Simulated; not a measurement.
**CdBr2 (model cell, started as rutile): from the cell to its phonons**

Aim: the phonons of CdBr2 (model cell, started as rutile) at a cell relaxed beforehand at this level. After the zone centre comes a 1×1×2 q mesh on a 4×4×6 k mesh.

Main program and level: unnamed code; DFT PBE, scalar-relativistic, plane waves, PAW.

The structure was built from a prototype and need not be the compound's stable phase.

## (1) Starting point

The structure is tetragonal, space group P4_2/mnm (No. 136). Conventional cell: a = 6.828 Å, b = 6.828 Å, c = 4.082 Å, α = 90.00°, β = 90.00°, γ = 90.00°. Nearest to Cd lie 6 Br at 2.75 to 2.98 Å. Br has 3 Cd at 2.75 to 2.98 Å nearest. Farther neighbours and most contacts between anions are not listed.

## (2) Linear response at the zone centre

The cell comes from relaxations at this level that are not shown. The zone centre comes first: it holds the modes that light can see, as far as symmetry allows. The response to a homogeneous field gives the Born charges and the dielectric tensor, and its change with displacement the Raman tensors.

input.yaml

```yaml
crystal:
  lattice:
    - [6.827804342, 0.0, 0.0]
    - [0.0, 6.827804342, 0.0]
    - [0.0, 0.0, 4.0815411537]
  atoms:
    - { symbol: Cd, position: [0.0, 0.0, 0.0] }
    - { symbol: Cd, position: [0.5, 0.5, 0.5] }
    - { symbol: Br, position: [0.3085301342, 0.3085301342, 0.0] }
    - { symbol: Br, position: [0.6914698658, 0.6914698658, 0.0] }
    - { symbol: Br, position: [0.8085301342, 0.1914698658, 0.5] }
    - { symbol: Br, position: [0.1914698658, 0.8085301342, 0.5] }
kpoints:
  mp_grid: { grid: [4, 4, 6] }
hamiltonian:
  xc: pbe
scf:
  occupations: { method: fixed }
output:
  eigenvalues: true
phonons:
  method: dfpt
  dielectric: true
  rigid_motions: translations
  raman: true
```

Command:

```sh
$ dft run input.yaml --threads 8 --pin off --max-ram 14336MiB --backend cpu --events-out ev --progress --plain --runs-dir out
```

Numbers of over 12 decimals in the logs are rounded to 6 here.

The log of the run:

```text
Engine: dft, aarch64-unknown-linux-gnu
Pseudopotentials: kind: paw
Pseudopotential: Cd, paw, valence charge 20, recommended cutoff 420 eV (normal), Cd.paw
Pseudopotential: Br, paw, valence charge 7, recommended cutoff 420 eV (normal), Br.paw
Functional definition: PBE
  parameter kappa = 0.804
  parameter beta = 0.066725
  exchange = pbe_x(kappa = kappa, mu = beta*pi^2/3)
  correlation = pbe_c(beta = beta)
Crystal: 6 atoms, lattice volume = 190.277 Å³
Basis set: ecut = 420 eV, 3753 PW (Γ), exchange–correlation on 96×96×60 points (8 copies of the dense FFT grid, shifted against one another)
Bands: 41, of which v1, the nominal top of the filled ones, is band 34 counted from 1 (33 counted from 0)
Symmetry: 16 space group operations
k-points: 52 of 96 (irreducible under 1 space group operation, time reversal used)
Non-local potential: Cd, projectors of the file, l = 0: 3, l = 1: 2, l = 2: 2, l = 3: 1
Non-local potential: Br, projectors of the file, l = 0: 2, l = 1: 2, l = 2: 2
PAW form: soft (Blöchl's): semilocal exchange-correlation on the pseudo side does not see the compensation charge
PAW one-centre angular grid: Cd, 590 points (default); XC on 64 Gauss nodes
PAW one-centre angular grid: Br, 110 points (default); XC on 64 Gauss nodes
Initial density: superposition of atomic densities (neutral atoms: chi_scale 0, normalization atom), corrected by the library's trained network
Initial wavefunctions: pseudopotential atomic-orbital guess
Functional: x = pbe(κ = 0.804, μ = 0.219515), c = pbe(β = 0.066725)
SCF iter   1: F=—  HF=-27646.597626 eV  |F-HF|=—  |Δ(HF+E_count)|=         —  Δρ=5.85e-4  dr2=4.80e-4  ethr=1.77e-3  ⟨swp⟩=5.5  Hψ=7450  notcnv=0  defer=256
preconditioner: auto → Resta (q_TF=auto, 2.298 Å⁻¹)  ε∞=3.8  [insulator: Δε(μ)=1.546 eV  Ē_g=11.641 eV  n_scr=38 (ndim 8)  ℏωp=19.4 eV  f_vac=0.133  ε∞_Penn≈3.8]
SCF iter   2: F=—  HF=-27646.599970 eV  |F-HF|=—  |Δ(HF+E_count)|=   2.34e-3  Δρ=4.53e-4  dr2=6.22e-4  ethr=7.06e-7  ⟨swp⟩=4.0  Hψ=6204  notcnv=0  defer=260
SCF iter   3: F=—  HF=-27646.599936 eV  |F-HF|=—  |Δ(HF+E_count)|=   3.42e-5  Δρ=2.92e-4  dr2=2.41e-4  ethr=7.06e-7  ⟨swp⟩=1.4  Hψ=2094  notcnv=0  defer=260
SCF iter   4: F=—  HF=-27646.599952 eV  |F-HF|=—  |Δ(HF+E_count)|=   1.61e-5  Δρ=4.93e-5  dr2=5.40e-6  ethr=3.54e-7  ⟨swp⟩=2.1  Hψ=2773  notcnv=0  defer=260
SCF iter   5: F=—  HF=-27646.599973 eV  |F-HF|=—  |Δ(HF+E_count)|=   2.08e-5  Δρ=3.09e-5  dr2=2.31e-6  ethr=7.93e-9  ⟨swp⟩=2.8  Hψ=3968  notcnv=0  defer=238
SCF iter   6: F=—  HF=-27646.599972 eV  |F-HF|=—  |Δ(HF+E_count)|=   4.21e-7  Δρ=9.96e-6  dr2=2.48e-7  ethr=3.39e-9  ⟨swp⟩=2.6  Hψ=3898  notcnv=0  defer=237
SCF iter   7: F=—  HF=-27646.599972 eV  |F-HF|=—  |Δ(HF+E_count)|=   5.45e-8  Δρ=1.61e-6  dr2=8.28e-9  ethr=3.65e-10  ⟨swp⟩=2.0  Hψ=2810  notcnv=0  defer=239
SCF iter   8: F=—  HF=-27646.599972 eV  |F-HF|=—  |Δ(HF+E_count)|=   5.25e-9  Δρ=2.81e-7  dr2=1.82e-10  ethr=1.22e-11  ⟨swp⟩=2.1  Hψ=3383  notcnv=0  defer=239
SCF iter   9: F=-27646.599972 eV  HF=-27646.599972 eV  |F-HF|=3.27e-11  |Δ(HF+E_count)|=  6.40e-10  Δρ=1.19e-7  dr2=5.28e-11  ethr=1.00e-12  ⟨swp⟩=16.4  Hψ=15762  notcnv=0
SCF 1 converged in 9 iterations: F = -27646.599972 eV  dr2 = 5.28e-11
  greatest PAW one-centre occupation: 1.000 electrons in one spin orbital (limit 2), on the Cd atom at site 1 (counted from 0), in its partial waves of l = 0
DFPT response loops at Γ: preconditioner auto → Resta (q_TF=auto, 2.298 Å⁻¹)  ε∞=6.2 (no band partly filled); β = 1.00, the filter's whole step (`scf.mixing.beta` (0.50) is not read by the response loops at its default; to damp them type it under 1.00, their step now; it binds the ground state too); Broyden in place of MSR1
── the response to a field inside a basis, on 6×6×8 k-points: an SCF that follows is theirs, and a resumed run solves both again ──
Bands: 35, of which v1, the nominal top of the filled ones, is band 34 counted from 1 (33 counted from 0)
k-points: 24
Initial density: handed on by an earlier stage of this run
Initial wavefunctions: pseudopotential atomic-orbital guess (no wavefunctions were taken with the density)
Eigensolver: Dense (24 Hₖ)
SCF iter   1: F=—  HF=-27646.507124 eV  |F-HF|=—  |Δ(HF+E_count)|=         —  Δρ=2.34e-4  dr2=3.66e-5  ethr=1.00e-1
preconditioner: auto → Resta (q_TF=auto, 2.298 Å⁻¹)  ε∞=6.0  [insulator: Δε(μ)=1.634 eV  Ē_g=8.641 eV  n_scr=38 (ndim 8)  ℏωp=19.4 eV  f_vac=0.134  ε∞_Penn≈6.0]
SCF iter   2: F=—  HF=-27646.507141 eV  |F-HF|=—  |Δ(HF+E_count)|=   1.75e-5  Δρ=1.05e-4  dr2=6.90e-6  ethr=5.38e-8
SCF iter   3: F=—  HF=-27646.507152 eV  |F-HF|=—  |Δ(HF+E_count)|=   1.06e-5  Δρ=3.55e-5  dr2=1.31e-6  ethr=1.01e-8
SCF iter   4: F=—  HF=-27646.507153 eV  |F-HF|=—  |Δ(HF+E_count)|=   1.30e-6  Δρ=4.84e-6  dr2=5.11e-8  ethr=1.92e-9
SCF iter   5: F=—  HF=-27646.507153 eV  |F-HF|=—  |Δ(HF+E_count)|=   8.19e-8  Δρ=9.50e-7  dr2=4.10e-9  ethr=7.52e-11
SCF iter   6: F=—  HF=-27646.507153 eV  |F-HF|=—  |Δ(HF+E_count)|=   6.44e-9  Δρ=2.94e-7  dr2=3.67e-10  ethr=6.03e-12
SCF iter   7: F=-27646.507153 eV  HF=-27646.507153 eV  |F-HF|=2.55e-11  |Δ(HF+E_count)|=  3.31e-10  Δρ=8.00e-8  dr2=2.36e-11  ethr=1.00e-12
SCF 1 converged in 7 iterations: F = -27646.507153 eV  dr2 = 2.36e-11
DFPT response loops at Γ: preconditioner auto → Resta (q_TF=auto, 2.298 Å⁻¹)  ε∞=6.1 (no band partly filled); β = 1.00, the filter's whole step (`scf.mixing.beta` (0.50) is not read by the response loops at its default; to damp them type it under 1.00, their step now; it binds the ground state too); Broyden in place of MSR1
DFPT response loops at Γ: mixed as the last ones told, above
WARN: field response: ε∞ stands inside a basis, on 6×6×8 points; the force constants stand on the 4×4×6 k-mesh, whose period is 10.40 times the interband length at k = (0.0000, 0.0000, 0.0000), direct gap 1.559 eV, under 14: take them and everything formed from them as unconverged, and compare with a denser kpoints.mp_grid
SCF converged after 9 iterations
Free energy (F): -27646.599972 eV
Harris-Foulkes:  -27646.599972 eV  (|F-HF|=3.27e-11)
Internal energy: -27646.599972 eV  (E = F + TS)
E sigma→0 (E₀):  -27646.599972 eV
Fermi energy:    3.305573 eV
--- Per-component energies (eV) ---
  E_band       = -1208.039035
  E_kinetic    = 1539.750743
  E_local      = -10123.417759  (includes V_loc(G=0)·N_el)
  E_nonlocal   = 350.956639
  E_hartree    = 4504.761918
  E_xc         = -1407.895466
  E_vxc        = -852.777684  (∫ρ·V_xc dr)
  E_paw        = -17156.543831  (= ΣΔE_a)
  E_vpaw       = -1132.074536  (= ΣTr[D̂ρ^β])
  E_aug_tail   = 0.000025  (compensation charges beyond the density's cutoff)
  E_ewald      = -5354.212242
  E_smearing   = -0.000000  (= −TS)
  E_closure    = 0.000000  (closes the sum)
  Σ components = -27646.599972   (vs F -27646.599972, Δ=0.00e0)
--- Band table (eV; the first three rows and the last of 52) ---
  k-point 0: bands = [... 30 lower, 2.9470, 3.0419, 3.0419, 3.3056, 4.8645, 7.9524, 8.8285, 8.8285, ... 3 higher]
  k-point 1: bands = [... 30 lower, 2.3901, 3.0341, 3.0341, 3.2004, 5.6354, 8.2468, 9.5881, 9.5894, ... 3 higher]
  k-point 2: bands = [... 30 lower, 2.0630, 2.8802, 2.8802, 2.9004, 6.4216, 7.8868, 9.8455, 10.4614, ... 3 higher]
  k-point 51: bands = [... 30 lower, 2.7498, 2.7498, 2.7536, 2.7536, 6.4171, 6.4171, 9.8231, 9.8231, ... 3 higher]
--- Phonons (Γ-DFPT): 4 representative perturbations + reference, on 52 of 96 k-points (Σ response iterations 12) ---
  k mesh reduced under 1 symmetry operation, with k and −k counted as one. Each operation leaves every solved perturbation unchanged. A smaller set is not considered because the run solves the response to a homogeneous field
  ASR residual: 1.227e-4 → 0.000e0 eV/Å²; symmetrization residual: 6.910e-6 eV/Å²
  ASR residual per site (eV/Å²): 7.26e-5 7.26e-5 1.23e-4 1.23e-4 1.23e-4 1.23e-4
  Γ frequencies (cm⁻¹): -9.55 0.00 0.00 0.00 23.51 23.51 41.41 57.92 71.60 71.60 77.72 77.72 123.26 131.98 139.92 148.76 148.76 160.44
  ε∞ (high-frequency dielectric tensor):
        4.363506     0.000000     0.000000
        0.000000     4.363506     0.000000
        0.000000     0.000000     4.663682
  softest optical mode at Γ: -9.55 cm⁻¹; the repairs (sum rule, projections) moved no ω² at Γ by more than (0.95 cm⁻¹)²
  Born effective charges Z* (e; rows j = field, columns β = displacement):
    site 0:
         2.59682    0.39665    0.00000
         0.39665    2.59682    0.00000
         0.00000    0.00000    2.92112
    site 1:
         2.59682   -0.39665    0.00000
        -0.39665    2.59682    0.00000
         0.00000    0.00000    2.92112
    site 2:
        -1.29841   -0.71763    0.00000
        -0.71763   -1.29841    0.00000
         0.00000    0.00000   -1.46056
    site 3:
        -1.29841   -0.71763    0.00000
        -0.71763   -1.29841    0.00000
         0.00000    0.00000   -1.46056
    site 4:
        -1.29841    0.71763    0.00000
         0.71763   -1.29841    0.00000
         0.00000    0.00000   -1.46056
    site 5:
        -1.29841    0.71763    0.00000
         0.71763   -1.29841    0.00000
         0.00000    0.00000   -1.46056
  Z* charge neutrality: 5.387e-3 e pre-enforcement
  solved inside a basis spanned on kpoints, on 6×6×8 k-points transformed towards the longest dipole: ε∞ is read to err by 2.1e-2, Z* by 2.9e-2 e (field_mesh: kpoints solves on kpoints); Z* is corrected for what the basis lacks
  Raman tensors (in the event stream and the table raman_tensors.tsv): an entry may err by 8.4e-2 Å², one of the second-order susceptibility by 3.0e-18 pm/V (basis, points and sum rule); their sum over the sites missed zero by 5.329e-15 Å² ahead of its enforcement
  optical modes at Γ without the LO–TO term, one row a degenerate level:
      ω (cm⁻¹)  modes    IR ((D/Å)²/amu)  static Raman (Å⁴/amu)  depolarisation
         -9.55      1             0.0000                 0.0837           0.750
         23.51      2             5.4487                 0.0000               —
         41.41      1             0.0000                 0.0000               —
         57.92      1             0.0000                 0.0000               —
         71.60      2             1.2516                 0.0000               —
         77.72      2             0.0000                14.3532           0.750
        123.26      1             0.0000               255.2685           0.024
        131.98      1             5.9662                 0.0000               —
        139.92      1             0.0000                 0.0000               —
        148.76      2             4.0484                 0.0000               —
        160.44      1             0.0000                 6.4465           0.750
  optical modes at Γ + LO–TO along q̂ = [1.0000, 0.0000, 0.0000]:
      ω (cm⁻¹)  modes    IR ((D/Å)²/amu)  static Raman (Å⁴/amu)  depolarisation
         -9.55      1             0.0000                 0.0837           0.750
         23.51      1             2.7243                 0.0000               —
         41.41      1             0.0000                 0.0000               —
         57.92      1             0.0000                 0.0000               —
         59.79      1             0.2687                 0.0000               —
         71.60      1             0.6258                 0.0000               —
         77.72      2             0.0000                14.3532           0.750
         91.73      1             1.3442                 0.0000               —
        123.26      1             0.0000               255.2685           0.024
        131.98      1             5.9662                 0.0000               —
        139.92      1             0.0000                 0.0000               —
        148.76      1             2.0242                 0.0000               —
        160.44      1             0.0000                 6.4465           0.750
        172.12      1             3.7614                 0.0000               —
  optical modes at Γ + LO–TO along q̂ = [0.0000, 1.0000, 0.0000]:
      ω (cm⁻¹)  modes    IR ((D/Å)²/amu)  static Raman (Å⁴/amu)  depolarisation
         -9.55      1             0.0000                 0.0837           0.750
         23.51      1             2.7243                 0.0000               —
         41.41      1             0.0000                 0.0000               —
         57.92      1             0.0000                 0.0000               —
         59.79      1             0.2687                 0.0000               —
         71.60      1             0.6258                 0.0000               —
         77.72      2             0.0000                14.3532           0.750
         91.73      1             1.3442                 0.0000               —
        123.26      1             0.0000               255.2685           0.024
        131.98      1             5.9662                 0.0000               —
        139.92      1             0.0000                 0.0000               —
        148.76      1             2.0242                 0.0000               —
        160.44      1             0.0000                 6.4465           0.750
        172.12      1             3.7614                 0.0000               —
  optical modes at Γ + LO–TO along q̂ = [0.0000, 0.0000, 1.0000]:
      ω (cm⁻¹)  modes    IR ((D/Å)²/amu)  static Raman (Å⁴/amu)  depolarisation
         -9.55      1             0.0000                 0.0837           0.750
         23.51      2             5.4487                 0.0000               —
         41.41      1             0.0000                 0.0000               —
         57.92      1             0.0000                 0.0000               —
         71.60      2             1.2516                 0.0000               —
         77.72      2             0.0000                14.3532           0.750
        123.26      1             0.0000               255.2685           0.024
        139.92      1             0.0000                 0.0000               —
        148.76      2             4.0484                 0.0000               —
        160.44      1             0.0000                 6.4465           0.750
        178.21      1             5.9662                 0.0000               —
```

Elapsed: 2.5 min, on 8 threads of Arm Neoverse V2, shared host; peak memory 2.9 GiB.

This step gave:

* gap on the k-mesh: 1.559 eV
* volume per atom: 31.71 Å³
* sum-rule residual before enforcement: 1.23e-4 eV/Å²
* miss of the charge sum rule: 0.005387 e
* estimated error of the dielectric tensor: 0.02098
* estimated error of the Born charges: 0.02917 e
* point group: 4/mmm
* highest optical mode at the zone centre (no LO-TO term): 160.4 cm⁻¹
* lowest optical zone-centre mode: -9.55 cm⁻¹
* mean high-frequency dielectric constant: 4.464
* largest Born charge (third of the trace): 2.705 e
* top of the zone-centre spectrum with the field: 178.2 cm⁻¹

Without the LO-TO term. Patterns of degenerate modes are one choice out of their space. The modes at Γ (shares of kinetic energy by element, %) (negative means imaginary):

```csv
mode,frequency (cm⁻¹),symmetry,Cd %,Br %
1,-9.6,B1g,0,100
2,0.0,acoustic,41,59
3,0.0,acoustic,41,59
4,0.0,acoustic,41,59
5,23.5,Eu,57,43
6,23.5,Eu,57,43
7,41.4,B1u,58,42
8,57.9,A2g,0,100
9,71.6,Eu,44,56
10,71.6,Eu,44,56
11,77.7,Eg,0,100
12,77.7,Eg,0,100
13,123.3,A1g,0,100
14,132.0,A2u,59,41
15,139.9,B1u,42,58
16,148.8,Eu,58,42
17,148.8,Eu,58,42
18,160.4,B2g,0,100
```

Displacements in mode 6 (23.5 cm⁻¹), the largest set to 1:
```
Cd1  0.29 -0.21  0.00
Cd2  1.00 -0.98  0.00
Br3 -0.74  0.73  0.00
Br4 -0.74  0.73  0.00
Br5 -0.17  0.11  0.00
Br6 -0.17  0.11  0.00
```

Displacements in mode 10 (71.6 cm⁻¹), the largest set to 1:
```
Cd1 -0.99  0.10  0.00
Cd2  1.00 -0.15  0.00
Br3  0.94 -0.10  0.00
Br4  0.94 -0.10  0.00
Br5 -0.95  0.14  0.00
Br6 -0.95  0.14  0.00
```

Optical modes at the zone centre, without and with the macroscopic field of the longitudinal modes; each column is sorted by frequency, so a row need not hold one and the same mode. Modes with and without the field, by row:

```csv
rank among optical modes,no field (cm⁻¹),"q along (1, 0, 0) (cm⁻¹)","q along (0, 0, 1) (cm⁻¹)"
1,-9.6,-9.6,-9.6
2,23.5,23.5,23.5
3,23.5,41.4,23.5
4,41.4,57.9,41.4
5,57.9,59.8,57.9
6,71.6,71.6,71.6
7,71.6,77.7,71.6
8,77.7,77.7,77.7
9,77.7,91.7,77.7
10,123.3,123.3,123.3
11,132,132,139.9
12,139.9,139.9,148.8
13,148.8,148.8,148.8
14,148.8,160.4,160.4
15,160.4,172.1,178.2
```

Born charge (rows field, columns displacement) (e), principal values of the symmetric part by kind of site:

```csv
atom,atoms with these values,low,middle,high,mean
Cd1,2,2.20,2.92,2.99,2.70
Br3,4,-2.02,-1.46,-0.58,-1.35
```

In full for Br3:

```
-1.30 -0.72  0.00
-0.72 -1.30  0.00
 0.00  0.00 -1.46
```

High-frequency dielectric tensor:

```
4.36 0.00 0.00
0.00 4.36 0.00
0.00 0.00 4.66
```

Transverse modes; imaginary modes are left out. Lines of the infrared spectrum (strongest = 100):

```csv
position (cm⁻¹),label,relative intensity
24,Eu,91
41,B1u,0.0
58,A2g,0.0
72,Eu,21
78,Eg,0.0
123,A1g,0.0
132,A2u,100
140,B1u,0.0
149,Eu,68
160,B2g,0.0
```

Activity x (w_L - w)^4 (n + 1)/w, 532 nm, 300 K; imaginary modes are left out; the tensors are static ones, while 532 nm light lies above the computed direct gap, where resonance would change the heights; modes without the macroscopic field alone. Lines of the Raman spectrum (strongest = 100):

```csv
position (cm⁻¹),label,relative intensity
24,Eu,0.0
41,B1u,0.0
58,A2g,0.0
72,Eu,0.0
78,Eg,13
123,A1g,100
132,A2u,0.0
140,B1u,0.0
149,Eu,0.0
160,B2g,1.6
```

Before it was imposed, the acoustic sum rule was missed by 1.2e-4 eV/Å² and the charge sum rule by 0.0054 e. Small misses are needed for a sound result but don't prove that mesh and cutoff are converged. The lowest optical mode is slightly imaginary, 9.6i cm⁻¹, too near zero to call.

The log warns of the k mesh: “the force constants stand on the 4×4×6 k-mesh, whose period is 10.40 times the interband length at k = (0.0000, 0.0000, 0.0000), direct gap 1.559 eV, under 14: take them and everything formed from them as unconverged”.

[end of part 1 of 2]

[Logs are printed without paths, hosts, clocks, repeated set-up lines and the standing remarks that a program may print on its own settings, such as how far it seeks lower states.]

[Hosts, paths, dates, database ids (printed as entryN), source tags and the programs' standing remarks are cut or masked in the printed files.]
